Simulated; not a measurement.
# Simulated STM of Cr monolayer on Be(0001), started antiferromagnetic, part 2 of 3

Aim: Tersoff-Hamann images and vacuum spectra of Cr monolayer on Be(0001), started antiferromagnetic.

Plane-wave DFT, PBE, built-in PAW (the session's first sound run).

So far. Step 2 (Relaxation): The work function of the upper face is 5.70 eV.

**3. Band densities for the images**

This step: plane-wave DFT, PBE, built-in PAW; Tersoff-Hamann images.

In the Tersoff-Hamann model the current follows the density of the states between the Fermi level and the bias, at the tip's place. That density is a faint tail, so the mesh is dense, empty bands are added and converged tightly, and narrow windows give the spectrum.

Contents of input.yaml:

```yaml
crystal:
  lattice:
    - [4.58, 0.0, 0.0]
    - [1.145, 1.9831981747, 0.0]
    - [0.0, 0.0, 24.17686]
  atoms:
    - { symbol: Be, position: [0.0, 0.0, 0.3515758457] }
    - { symbol: Be, position: [0.5, 0.0, 0.3515758457] }
    - { symbol: Be, position: [0.33333333, 0.66666667, 0.4257879228] }
    - { symbol: Be, position: [0.83333333, 0.66666667, 0.4257879228] }
    - { symbol: Be, position: [-4.41e-08, 4.41e-08, 0.5006257278] }
    - { symbol: Be, position: [0.4999999957, 4.3e-09, 0.5006257251] }
    - { symbol: Be, position: [0.3333334043, 0.6666665957, 0.5761217188] }
    - { symbol: Be, position: [0.8333331646, 0.6666668354, 0.576121702] }
    - { symbol: Cr, position: [-8.35e-08, 8.35e-08, 0.6592027743], spin: 3.0 }
    - { symbol: Cr, position: [0.4999999408, 5.92e-08, 0.6592027519], spin: -3.0 }
magnetization:
  spin_polarized: true
kpoints:
  mp_grid: { grid: [18, 30, 1] }
hamiltonian:
  xc: pbe
scf:
  occupations: { method: fermi_dirac, width: 0.05 }
  convergence: { dr2_threshold: 1.0e-09 }
  n_extra_bands: 22
efield:
  axis: 3
  dipole_correction: true
  ramp_position: 0.97
  ramp_width: 0.06
output:
  band_densities:
    - { e_range: [-0.1, 0] }
    - { e_range: [-0.5, 0] }
    - { e_range: [-1.0, 0] }
    - { e_range: [0, 0.1] }
    - { e_range: [0, 0.5] }
    - { e_range: [0, 1.0] }
    - { e_range: [-2.0, -1.8] }
    - { e_range: [-1.8, -1.6] }
    - { e_range: [-1.6, -1.4] }
    - { e_range: [-1.4, -1.2] }
    - { e_range: [-1.2, -1.0] }
    - { e_range: [-1.0, -0.8] }
    - { e_range: [-0.8, -0.6] }
    - { e_range: [-0.6, -0.4] }
    - { e_range: [-0.4, -0.2] }
    - { e_range: [-0.2, 0.0] }
    - { e_range: [0.0, 0.2] }
    - { e_range: [0.2, 0.4] }
    - { e_range: [0.4, 0.6] }
    - { e_range: [0.6, 0.8] }
    - { e_range: [0.8, 1.0] }
    - { e_range: [1.0, 1.2] }
    - { e_range: [1.2, 1.4] }
    - { e_range: [1.4, 1.6] }
    - { e_range: [1.6, 1.8] }
    - { e_range: [1.8, 2.0] }
  band_residual_tolerance: 0.0001
  dos: { projected: true, e_range: [-5, 4] }
  write_potential: true
  write_density: true
  volumetric_format: npy
```

The run is started by

```
$ dft run input.yaml --threads 2 --pin off --max-ram 3072MiB --backend cpu --events-out ev --progress --plain --runs-dir out
```

Numbers of over 12 decimals in the logs are rounded to 6 here.

What it wrote:

```text
Warning: crystal.symmetry: narrowed to the stabiliser of the k-point mesh — unitary ops 2 → 1; excluded 1 operation that carries a point of the 18×30×1 mesh (shift [0, 0, 0]) off the mesh (the run samples exactly the mesh kpoints.mp_grid names, as under crystal.symmetry.detect: false, and its converged state has the mesh's symmetry, not the crystal's; ε∞, the Born charges and the force constants of a linear response (`dielectric:` by the response, `phonons.method: dfpt`) are averaged over those of the crystal's operations that the state keeps within a tolerance, where `mesh_tensors`, `unaveraged_element` or `gamma_mean_max_change_ev_ang2` stands beside them; [rest of the remark cut]
[...]
Crystal: 10 atoms, lattice volume = 219.600 Å³
Basis set: ecut = 420 eV, 4315 PW (Γ)
Bands: 44, of which v1, the nominal top of the filled ones, is band 22 counted from 1 (21 counted from 0)
Symmetry: 1 space group operations
k-points: 272 of 540 (time reversal used)
[...]
Starting moments: Σ|m| = 6 μB on 2 of 10 sites
[...]
SCF iter   1: F=—  HF=-7501.710676 eV  |F-HF|=—  |Δ(HF+E_count)|=         —  Δρ=7.72e-2 (↑7.72e-2 ↓7.72e-2)  dr2=5.37e1  dr2_m=8.47e0  M=-0.000 μB ∫|m|=0.993 μB  β_m=0.30  ethr=3.10e-3  p=-0.000 e·Å  D=-5.33e-7 V/Å  ΔV_dip=0.00 eV  dr2_dipole=1.19e1  V_vac-E_F(+/−)=7.95/7.95 eV  ⟨swp⟩=10.5  Hψ=175341  notcnv=0  defer=3905
[...]
SCF iter  14: F=-7493.875556 eV  HF=-7493.875556 eV  |F-HF|=3.09e-11  |Δ(HF+E_count)|=  4.72e-10  Δρ=7.92e-8 (↑7.92e-8 ↓7.71e-8)  dr2=1.21e-11  dr2_m=9.37e-12  M=-0.000 μB ∫|m|=0.000 μB  ethr=1.00e-12  p=-0.021 e·Å  D=-1.72e-2 V/Å  ΔV_dip=0.42 eV  dr2_dipole=9.94e-15  V_vac-E_F(+/−)=5.69/5.27 eV  ⟨swp⟩=20.1  Hψ=202134  notcnv=0
SCF 1 converged in 14 iterations: F = -7493.875556 eV  dr2 = 1.21e-11
[...]
SCF converged after 14 iterations
the last check of whether an eigenvalue changes by more than its tolerance under the output density was not made (no_room)
Magnetization: -0.0000 μB (22.0000 up, 22.0000 down)
Absolute magnetization: 0.0000 μB (∫|ρ↑−ρ↓|, with the PAW one-centre terms)
[...]
Per-site moments (μB) at R_I (Å): [(-1.16205981058809e-6, 0.919351), (1.1632003385630417e-6, 0.919351), (-4.543911619432651e-8, 0.919351), (4.632714950273056e-8, 0.919351), (1.8451837248933494e-7, 0.924383), (-1.8376645741369065e-7, 0.924383), (-4.920139182671195e-8, 0.929691), (5.1138900615198e-8, 0.929690), (-7.211611940283609e-7, 0.944625), (7.02548602414575e-7, 0.944625)]
Free energy (F): -7493.875556 eV
[...]
Internal energy: -7493.849251 eV  (E = F + TS)
E sigma→0 (E₀):  -7493.862404 eV
Entropy (-TS):   -0.026305 eV (-2.631 meV/atom)
Fermi energy:    1.014950 eV
Dipole field:    D = -0.017197 V/Å  (p = -0.020870 e·Å, saw-weighted, corrected)
Work function:   Φ+ = 5.6890 eV   Φ− = 5.2732 eV
[...]
--- Band table (eV; the first three rows and the last of 544) ---
  k-point 0 ↑: bands = [... 18 lower, -1.4379, -0.8857, 0.1824, 0.7424, 0.7428, 2.0184, 2.4378, 3.1690, ... 18 higher]
  k-point 1 ↑: bands = [... 18 lower, -1.4016, -0.8251, 0.1829, 0.7067, 0.7811, 2.0175, 2.3853, 3.1131, ... 18 higher]
  k-point 2 ↑: bands = [... 18 lower, -1.2618, -0.6451, 0.1813, 0.6037, 0.8960, 2.0077, 2.2385, 2.9410, ... 18 higher]
  k-point 271 ↓: bands = [... 18 lower, 0.3182, 0.3182, 1.0059, 1.0059, 1.0846, 1.0846, 2.8301, 2.8301, ... 18 higher]
--- Band densities, each state counted as filled ---
  window                                       electrons  max residual (eV)  cut levels
  e_range: [-0.1, 0]                 0.170370 + 0.170370             2.6e-6           0
  e_range: [-0.5, 0]                 0.933333 + 0.933333             3.1e-6           0
  e_range: [-1, 0]                   2.557407 + 2.557407             3.1e-6           0
  e_range: [0, 0.1]                  0.140741 + 0.140741             2.4e-6           0
  e_range: [0, 0.5]                  0.781481 + 0.781481             8.1e-6           0
  e_range: [0, 1]                    1.911111 + 1.911111             5.0e-5           0
  e_range: [-2, -1.8]                0.361111 + 0.361111             1.6e-6           0
  e_range: [-1.8, -1.6]              0.307407 + 0.307407             2.6e-6           0
  e_range: [-1.6, -1.4]              0.325926 + 0.325926             2.8e-6           0
  e_range: [-1.4, -1.2]              0.388889 + 0.388889             2.5e-6           0
  e_range: [-1.2, -1]                0.785185 + 0.785185             1.9e-6           0
  e_range: [-1, -0.8]                0.898148 + 0.898148             2.3e-6           0
  e_range: [-0.8, -0.6]              0.481481 + 0.481481             2.6e-6           0
  e_range: [-0.6, -0.4]              0.422222 + 0.422222             2.3e-6           0
  e_range: [-0.4, -0.2]              0.425926 + 0.425926             3.1e-6           0
  e_range: [-0.2, 0]                 0.329630 + 0.329630             2.8e-6           0
  e_range: [0, 0.2]                  0.296296 + 0.296296             8.1e-6           0
  e_range: [0.2, 0.4]                0.337037 + 0.337037             7.9e-6           0
  e_range: [0.4, 0.6]                0.322222 + 0.322222             4.8e-5           0
  e_range: [0.6, 0.8]                0.340741 + 0.340741             5.0e-5           0
  e_range: [0.8, 1]                  0.614815 + 0.614815             3.8e-5           0
  e_range: [1, 1.2]                  0.364815 + 0.364815             3.5e-5           0
  e_range: [1.2, 1.4]                0.692593 + 0.692593             3.5e-5           0
  e_range: [1.4, 1.6]                0.561111 + 0.561111             3.5e-5           0
  e_range: [1.6, 1.8]                0.422222 + 0.422222             3.5e-5           0
  e_range: [1.8, 2]                  0.307407 + 0.307407             3.1e-5           0
```

Wall time 15 min (2 threads of Arm Neoverse N1, shared host); peak memory 2.5 GiB; 30 min of CPU time.

This step gave:

```yaml
energy_at_zero_smearing: -7493.8624 eV
work_function_upper_face: 5.689 eV
work_function_lower_face: 5.273 eV
dipole_along_the_normal: -0.02087 e·Å
decay_constant_at_minus_0p1_v: 1.528 Å⁻¹
decay_constant_at_minus_0p5_v: 1.497 Å⁻¹
decay_constant_at_minus_1_v: 1.296 Å⁻¹
decay_constant_at_plus_0p1_v: 1.499 Å⁻¹
decay_constant_at_plus_0p5_v: 1.493 Å⁻¹
decay_constant_at_plus_1_v: 1.536 Å⁻¹
step_between_the_vacuum_levels: 0.4158 eV
```

Tip height over the top atom over a1 and a2. Constant current at the density 3.246e-05 e/Å^3, sample bias +0.5 V, tip polarisation 0.4 along the up spin.

Ten even steps from '0' (2.974 Å) to '9' (3.018 Å):
```
0136875201368752
1136886311368863
2236897522368975
4346898643468986
5456899754568997
7556899875568998
7666899976668999
7766788877667888
7776777777767777
6776666667766666
5676654556766545
4566643345666433
2456642124566421
1256642012566420
0246752002467520
0146763101467631
```
Columns: a1 from 0 to 0.938; rows upwards: a2 from 0 to 0.938.

Tip height over the top atom over a1 and a2. Constant current at the density 1.061e-04 e/Å^3, sample bias +1 V, tip polarisation 0.4 along the up spin.

Ten even steps from '_' (2.951 Å) to '@' (3.023 Å):
```
@@@@@@######%%@@@@@@@@######%%@@
@@@@@@%%%%%%%%@@@@@@@@%%%%%%%%@@
%%%%%%@@@@@@%%%%%%%%%%@@@@@@%%%%
####%%%%@@@@@@%%####%%%%@@@@@@%%
******##@@@@@@%%******##@@@@@@%%
**++++**%%@@@@%%**++++**%%@@@@%%
++----==##%%@@##++----==##%%@@##
++::..--++%%%%##++::..--++%%%%##
++::__..==##%%%%++::__..==##%%%%
**::____::**%%%%**::____::**%%%%
**--____::++##%%**--____::++##%%
##++..__..==##%%##++..__..==##%%
%%**--..::==##@@%%**--..::==##@@
@@##++----++##@@@@##++----++##@@
@@%%**++==++##@@@@%%**++==++##@@
@@@@%%**++**##@@@@@@%%**++**##@@
```
Columns: a1 from 0 to 0.938; rows upwards: a2 from 0 to 0.938.

Tip height over the top atom over a1 and a2. Constant current at the density 1.069e-06 e/Å^3, sample bias +1 V, tip polarisation 0.4 along the up spin.

Values in Å, 16 rows by 16 columns:
```
4.507 4.507 4.505 4.503 4.502 4.502 4.504 4.506 4.507 4.507 4.505 4.503 4.502 4.502 4.504 4.506
4.506 4.506 4.506 4.506 4.505 4.505 4.505 4.506 4.506 4.506 4.506 4.506 4.505 4.505 4.505 4.506
4.504 4.504 4.505 4.506 4.507 4.507 4.507 4.505 4.504 4.504 4.505 4.506 4.507 4.507 4.507 4.505
4.502 4.502 4.503 4.506 4.508 4.509 4.508 4.505 4.502 4.502 4.503 4.506 4.508 4.509 4.508 4.505
4.501 4.498 4.499 4.503 4.507 4.509 4.508 4.505 4.501 4.498 4.499 4.503 4.507 4.509 4.508 4.505
4.499 4.495 4.495 4.499 4.505 4.509 4.508 4.504 4.499 4.495 4.495 4.499 4.505 4.509 4.508 4.504
4.498 4.492 4.491 4.495 4.501 4.507 4.508 4.504 4.498 4.492 4.491 4.495 4.501 4.507 4.508 4.504
4.497 4.490 4.487 4.490 4.497 4.504 4.507 4.504 4.497 4.490 4.487 4.490 4.497 4.504 4.507 4.504
4.497 4.489 4.484 4.486 4.493 4.501 4.506 4.504 4.497 4.489 4.484 4.486 4.493 4.501 4.506 4.504
4.498 4.490 4.484 4.484 4.490 4.499 4.504 4.504 4.498 4.490 4.484 4.484 4.490 4.499 4.504 4.504
4.500 4.492 4.485 4.483 4.488 4.496 4.503 4.505 4.500 4.492 4.485 4.483 4.488 4.496 4.503 4.505
4.502 4.495 4.487 4.484 4.487 4.494 4.502 4.505 4.502 4.495 4.487 4.484 4.487 4.494 4.502 4.505
4.504 4.498 4.491 4.487 4.488 4.494 4.501 4.505 4.504 4.498 4.491 4.487 4.488 4.494 4.501 4.505
4.506 4.501 4.495 4.491 4.490 4.495 4.501 4.505 4.506 4.501 4.495 4.491 4.490 4.495 4.501 4.505
4.507 4.504 4.499 4.495 4.494 4.497 4.501 4.506 4.507 4.504 4.499 4.495 4.494 4.497 4.501 4.506
4.507 4.506 4.503 4.500 4.498 4.499 4.502 4.506 4.507 4.506 4.503 4.500 4.498 4.499 4.502 4.506
```
Columns: a1 from 0 to 0.938; rows upwards: a2 from 0 to 0.938.

Tip height over the top atom over a1 and a2. Constant current at the density 5.337e-06 e/Å^3, sample bias -0.1 V, tip polarisation 0.4 along the up spin.

Ten even steps from '_' (2.959 Å) to '@' (3.031 Å):
```
____::--++++==::____::--++++==::
....::==++++==--....::==++++==--
------==++++++==------==++++++==
======++++**++++======++++**++++
********************************
############****############****
##%%%%%%%%##****##%%%%%%%%##****
##%%@@@@%%##****##%%@@@@%%##****
**%%@@@@@@##******%%@@@@@@##****
++##@@@@@@##++++++##@@@@@@##++++
==**%%@@@@##++====**%%@@@@##++==
--++##%%%%**==----++##%%%%**==--
..--++####**==::..--++####**==::
__..==**##++--..__..==**##++--..
____--++**++--..____--++**++--..
____::==++++--..____::==++++--..
```
Columns: a1 from 0 to 0.938; rows upwards: a2 from 0 to 0.938.

Density over a1 and a2. Constant height 4.5 Å over the top atom, sample bias +1 V, tip polarisation 0.4 along the up spin.

Values in units of 1e-6 e/Å³, 16 rows by 16 columns:
```
1.1 1.1 1.1 1.1 1.1 1.1 1.1 1.1 1.1 1.1 1.1 1.1 1.1 1.1 1.1 1.1
1.1 1.1 1.1 1.1 1.1 1.1 1.1 1.1 1.1 1.1 1.1 1.1 1.1 1.1 1.1 1.1
1.1 1.1 1.1 1.1 1.1 1.1 1.1 1.1 1.1 1.1 1.1 1.1 1.1 1.1 1.1 1.1
1.1 1.1 1.1 1.1 1.1 1.1 1.1 1.1 1.1 1.1 1.1 1.1 1.1 1.1 1.1 1.1
1.1 1.1 1.1 1.1 1.1 1.1 1.1 1.1 1.1 1.1 1.1 1.1 1.1 1.1 1.1 1.1
1.1 1.1 1.1 1.1 1.1 1.1 1.1 1.1 1.1 1.1 1.1 1.1 1.1 1.1 1.1 1.1
1.1 1.0 1.0 1.1 1.1 1.1 1.1 1.1 1.1 1.0 1.0 1.1 1.1 1.1 1.1 1.1
1.1 1.0 1.0 1.0 1.1 1.1 1.1 1.1 1.1 1.0 1.0 1.0 1.1 1.1 1.1 1.1
1.1 1.0 1.0 1.0 1.0 1.1 1.1 1.1 1.1 1.0 1.0 1.0 1.0 1.1 1.1 1.1
1.1 1.0 1.0 1.0 1.0 1.1 1.1 1.1 1.1 1.0 1.0 1.0 1.0 1.1 1.1 1.1
1.1 1.0 1.0 1.0 1.0 1.1 1.1 1.1 1.1 1.0 1.0 1.0 1.0 1.1 1.1 1.1
1.1 1.1 1.0 1.0 1.0 1.1 1.1 1.1 1.1 1.1 1.0 1.0 1.0 1.1 1.1 1.1
1.1 1.1 1.0 1.0 1.0 1.0 1.1 1.1 1.1 1.1 1.0 1.0 1.0 1.0 1.1 1.1
1.1 1.1 1.1 1.0 1.0 1.1 1.1 1.1 1.1 1.1 1.1 1.0 1.0 1.1 1.1 1.1
1.1 1.1 1.1 1.1 1.0 1.1 1.1 1.1 1.1 1.1 1.1 1.1 1.0 1.1 1.1 1.1
1.1 1.1 1.1 1.1 1.1 1.1 1.1 1.1 1.1 1.1 1.1 1.1 1.1 1.1 1.1 1.1
```
Columns: a1 from 0 to 0.938; rows upwards: a2 from 0 to 0.938.

Table of local density of states 4 A over the top atom by energy, zero at the Fermi level; values in e/(Å³ eV):

```tsv
energy (eV)	mean over the cell	over the first top atom	over the second top atom	over Cr (atom 9)	over Be (atom 7)
-1.90	1.0e-6	9.5e-7	9.5e-7	9.5e-7	1.1e-6
-1.70	9.8e-7	9.1e-7	9.1e-7	9.1e-7	1.0e-6
-1.50	2.4e-6	2.3e-6	2.3e-6	2.3e-6	2.5e-6
-1.30	8.4e-6	8.3e-6	8.3e-6	8.3e-6	8.5e-6
-1.10	7.8e-5	7.8e-5	7.8e-5	7.8e-5	7.9e-5
-0.90	3.9e-4	3.9e-4	3.9e-4	3.9e-4	3.9e-4
-0.70	8.0e-6	7.9e-6	7.9e-6	7.9e-6	8.0e-6
-0.50	3.6e-6	3.5e-6	3.5e-6	3.5e-6	3.6e-6
-0.30	4.2e-6	4.1e-6	4.1e-6	4.1e-6	4.2e-6
-0.10	2.2e-6	2.1e-6	2.1e-6	2.1e-6	2.2e-6
-0.05	2.5e-6	2.4e-6	2.4e-6	2.4e-6	2.5e-6
0.05	2.6e-6	2.6e-6	2.6e-6	2.6e-6	2.7e-6
0.10	3.6e-6	3.5e-6	3.5e-6	3.5e-6	3.6e-6
0.30	3.2e-6	3.1e-6	3.1e-6	3.1e-6	3.4e-6
0.50	4.4e-6	4.4e-6	4.4e-6	4.4e-6	4.5e-6
0.70	4.3e-6	4.3e-6	4.3e-6	4.3e-6	4.5e-6
0.90	9.4e-6	1.1e-5	1.1e-5	1.1e-5	9.9e-6
1.10	4.4e-6	4.8e-6	4.8e-6	4.8e-6	4.3e-6
1.30	7.9e-6	8.8e-6	8.8e-6	8.8e-6	7.3e-6
1.50	5.0e-6	5.0e-6	5.0e-6	5.0e-6	4.7e-6
1.70	3.7e-6	3.5e-6	3.5e-6	3.5e-6	3.5e-6
1.90	3.4e-6	2.8e-6	2.8e-6	2.8e-6	3.3e-6
```

Table of spin polarisation of the vacuum states at 4 A by energy, zero at the Fermi level:

```tsv
energy (eV)	mean over the cell	over the first top atom	over the second top atom	over Cr (atom 9)	over Be (atom 7)
-1.90	-2.2e-7	2.6e-6	-2.5e-6	2.6e-6	-3.0e-6
-1.70	2.6e-8	2.0e-6	-2.0e-6	2.0e-6	-2.8e-6
-1.50	-3.5e-8	-1.1e-6	1.0e-6	-1.1e-6	-8.4e-7
-1.30	2.3e-8	-2.8e-6	2.8e-6	-2.8e-6	-1.5e-6
-1.10	-1.4e-8	3.7e-7	-4.0e-7	3.7e-7	-8.3e-7
-0.90	3.1e-9	-8.0e-7	8.0e-7	-8.0e-7	1.0e-6
-0.70	4.1e-8	-1.1e-6	1.3e-6	-1.1e-6	2.3e-6
-0.50	5.7e-8	-6.2e-6	6.4e-6	-6.2e-6	6.7e-6
-0.30	6.7e-8	-3.1e-6	3.2e-6	-3.1e-6	2.9e-6
-0.10	-2.1e-8	2.1e-6	-2.1e-6	2.1e-6	-9.1e-7
-0.05	-2.5e-9	-6.0e-6	6.0e-6	-6.0e-6	4.7e-6
0.05	-6.9e-9	3.2e-6	-3.3e-6	3.2e-6	-3.8e-6
0.10	-3.4e-7	-2.8e-6	2.2e-6	-2.8e-6	3.4e-7
0.30	3.2e-7	-3.2e-6	3.6e-6	-3.2e-6	3.5e-6
0.50	-9.9e-7	6.6e-8	-3.0e-6	6.6e-8	7.2e-7
0.70	-9.6e-7	6.7e-6	-6.7e-6	6.7e-6	-9.7e-7
0.90	-2.9e-7	-4.0e-7	3.8e-7	-4.0e-7	-3.2e-6
1.10	-2.9e-6	-2.8e-6	-2.2e-6	-2.8e-6	-4.6e-6
1.30	-4.6e-7	-9.2e-7	1.5e-6	-9.2e-7	1.7e-6
1.50	1.4e-6	-4.3e-6	7.4e-6	-4.3e-6	1.9e-6
1.70	-2.8e-6	-9.8e-6	7.6e-7	-9.8e-6	-3.7e-6
1.90	1.8e-6	-2.6e-6	1.0e-6	-2.6e-6	2.4e-6
```

States from 0 to 0.1 eV. Table of planar mean of the window's density by height over the top atom:

```tsv
height over the top atom (Å)	planar mean of the window's density (e/Å³)
1.50	4.6e-4
1.75	2.2e-4
2.00	1.0e-4
2.25	4.9e-5
2.50	2.3e-5
2.75	1.1e-5
3.00	5.2e-6
3.25	2.5e-6
3.50	1.2e-6
3.75	5.6e-7
4.00	2.6e-7
4.25	1.2e-7
4.50	5.9e-8
4.75	2.8e-8
5.00	1.3e-8
5.25	6.0e-9
5.50	2.8e-9
5.75	1.3e-9
6.00	6.2e-10
6.25	2.9e-10
6.50	1.4e-10
6.75	6.6e-11
```

Projected DOS per atom over height of the atomic layer and energy from the Fermi level. Layers: Be2 Be2 Be2 Be2 Cr2 from below.

Ten even steps from '0' (0.01 states/eV) to '9' (2.19 states/eV), each cell a mean:
```
00002
00002
00002
00002
00007
00006
00009
00007
00005
00005
00005
00009
00009
00002
00004
00008
00006
00006
00005
00003
00001
00001
```
Columns: height of the atomic layer (Å) from 8.5 to 15.9 (not evenly spaced); rows upwards: energy from the Fermi level (eV) from -4.97 to 3.92.

Band density in the ca plane at fractional y = 0.000, with atoms of Be and Cr within 0.2 Å of it.

Values in units of 1e-2 Å⁻³, 7 rows by 16 columns, each cell a mean:
```
0.1 0.2 0.1 0.2 0.1 0.1 0.1 0.1 1.4 4.5 0.2 0.0 0.0 0.0 0.0 0.0
0.1 0.2 0.1 0.2 0.1 0.1 0.1 0.1 0.4 0.9 0.1 0.0 0.0 0.0 0.0 0.0
0.1 0.2 0.1 0.2 0.1 0.1 0.1 0.1 1.0 3.0 0.2 0.0 0.0 0.0 0.0 0.0
0.1 0.2 0.2 0.2 0.2 0.1 0.1 0.1 2.4 8.0 0.3 0.0 0.0 0.0 0.0 0.0
0.1 0.2 0.1 0.2 0.1 0.1 0.1 0.1 0.6 1.6 0.2 0.0 0.0 0.0 0.0 0.0
0.1 0.2 0.1 0.2 0.1 0.1 0.1 0.1 0.5 1.2 0.1 0.0 0.0 0.0 0.0 0.0
0.1 0.2 0.1 0.2 0.2 0.1 0.1 0.1 2.1 7.0 0.2 0.0 0.0 0.0 0.0 0.0
```
Columns run along c (16.0 Å, from fractional 0.29 to 0.95 of the cell), rows up along a (4.6 Å). Atoms in or near the plane, at fractional coordinates: Be at (0.35, 0.00), Be at (0.35, 0.50), Be at (0.50, 0.00), Be at (0.50, 0.50), Cr at (0.66, 0.00), Cr at (0.66, 0.50).

(Part 2 of 3 ends here.)

[Logs are printed without paths, hosts, clocks, repeated set-up lines and the standing remarks that a program may print on its own settings, such as how far it seeks lower states.]

[Hosts, paths, dates, database ids (printed as entryN), source tags and the programs' standing remarks are cut or masked in the printed files.]
